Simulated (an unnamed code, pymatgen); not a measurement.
# Powder pattern of LuSc3

Space group I4/mmm (no. 139), a = 4.6912 Å, c = 9.3450 Å.

```csv
site,atom,x,y,z
2a,Lu,0,0,0
2b,Sc,1/2,1/2,0
4d,Sc,1/2,0,1/4
```

The structure is made up (other elements in a known structure type) and was relaxed with DFT (PBE) in that symmetry; it need not be stable.

Predict the lines for neutrons of λ = 1.909 Å, 0° to 90° (all lines), with no thermal factor.

| 2θ (°) | d (Å) | I | hkl |
| --- | --- | --- | --- |
| 23.575 | 4.6725 | 0.9 | 002 |
| 26.319 | 4.1926 | 3.1 | 101 |
| 33.446 | 3.3172 | 1.0 | 110 |
| 41.328 | 2.7048 | 100.0 | 112 |
| 43.162 | 2.5950 | 1.2 | 103 |
| 48.025 | 2.3456 | 38.5 | 200 |
| 48.229 | 2.3363 | 19.1 | 004 |
| 54.172 | 2.0963 | 0.8 | 202 |
| 55.587 | 2.0470 | 1.6 | 211 |
| 59.963 | 1.9101 | 0.7 | 114 |
| 66.533 | 1.7401 | 1.2 | 213 |
| 66.698 | 1.7363 | 0.6 | 105 |
| 70.268 | 1.6586 | 21.5 | 220 |
| 70.429 | 1.6553 | 42.9 | 204 |
| 75.276 | 1.5630 | 0.5 | 222 |
| 75.590 | 1.5575 | 0.1 | 006 |
| 76.470 | 1.5423 | 0.5 | 301 |
| 80.094 | 1.4835 | 0.5 | 310 |
| 84.919 | 1.4139 | 69.3 | 312 |
| 85.224 | 1.4098 | 34.5 | 116 |
| 86.156 | 1.3975 | 0.5 | 303 |
| 86.308 | 1.3955 | 0.9 | 215 |
| 89.784 | 1.3524 | 33.0 | 224 |

The strongest lines are 112 at 41.33°, 312 at 84.92° and 204 at 70.43°. These are simulated lines (pymatgen; kinematic powder neutron diffraction, constant wavelength, bound coherent scattering lengths of natural elements, Lorentz factor 1/(sin² θ cos θ), nuclear scattering alone).

Intensity goes as |F|² × multiplicity × Lorentz factor, with F = Σ b exp(−B s²) × Σ exp 2πi(hx + ky + lz) over the elements, s = sin θ/λ (b in fm):

| hkl | s (Å⁻¹) | Lu: b·T × phase sum | Sc: b·T × phase sum | abs F | m | L | I |
| --- | --- | --- | --- | --- | --- | --- | --- |
| 112 | 0.185 | 7.21 × (2.00) | 12.29 × (6.00) | 88.2 | 8 | 8.6 | 100.0 |
| 213 | 0.287 | 7.21 × (2.00) | 12.29 × (-2.00) | 10.2 | 16 | 4.0 | 1.2 |
| 202 | 0.239 | 7.21 × (2.00) | 12.29 × (-2.00) | 10.2 | 8 | 5.4 | 0.8 |

For 112, |F| is 100 % of what all atoms in phase would give; for 202 it is 12 %.

What the underlying runs cost (LuSc3), all on 4 threads of Arm Neoverse V2, shared host:

| program | run | level | atoms | k-mesh | cutoff | wall time |
| --- | --- | --- | --- | --- | --- | --- |
| pymatgen | neutron powder pattern | – | – | – | – | 1.1 s |
| unnamed code | cell relaxation | PBE | 4 | 8×8×8 | 420 eV | 18 s |

[Logs are printed without paths, hosts, clocks, repeated set-up lines and the standing remarks that a program may print on its own settings, such as how far it seeks lower states.]

[A formula made up here can match a known compound.]
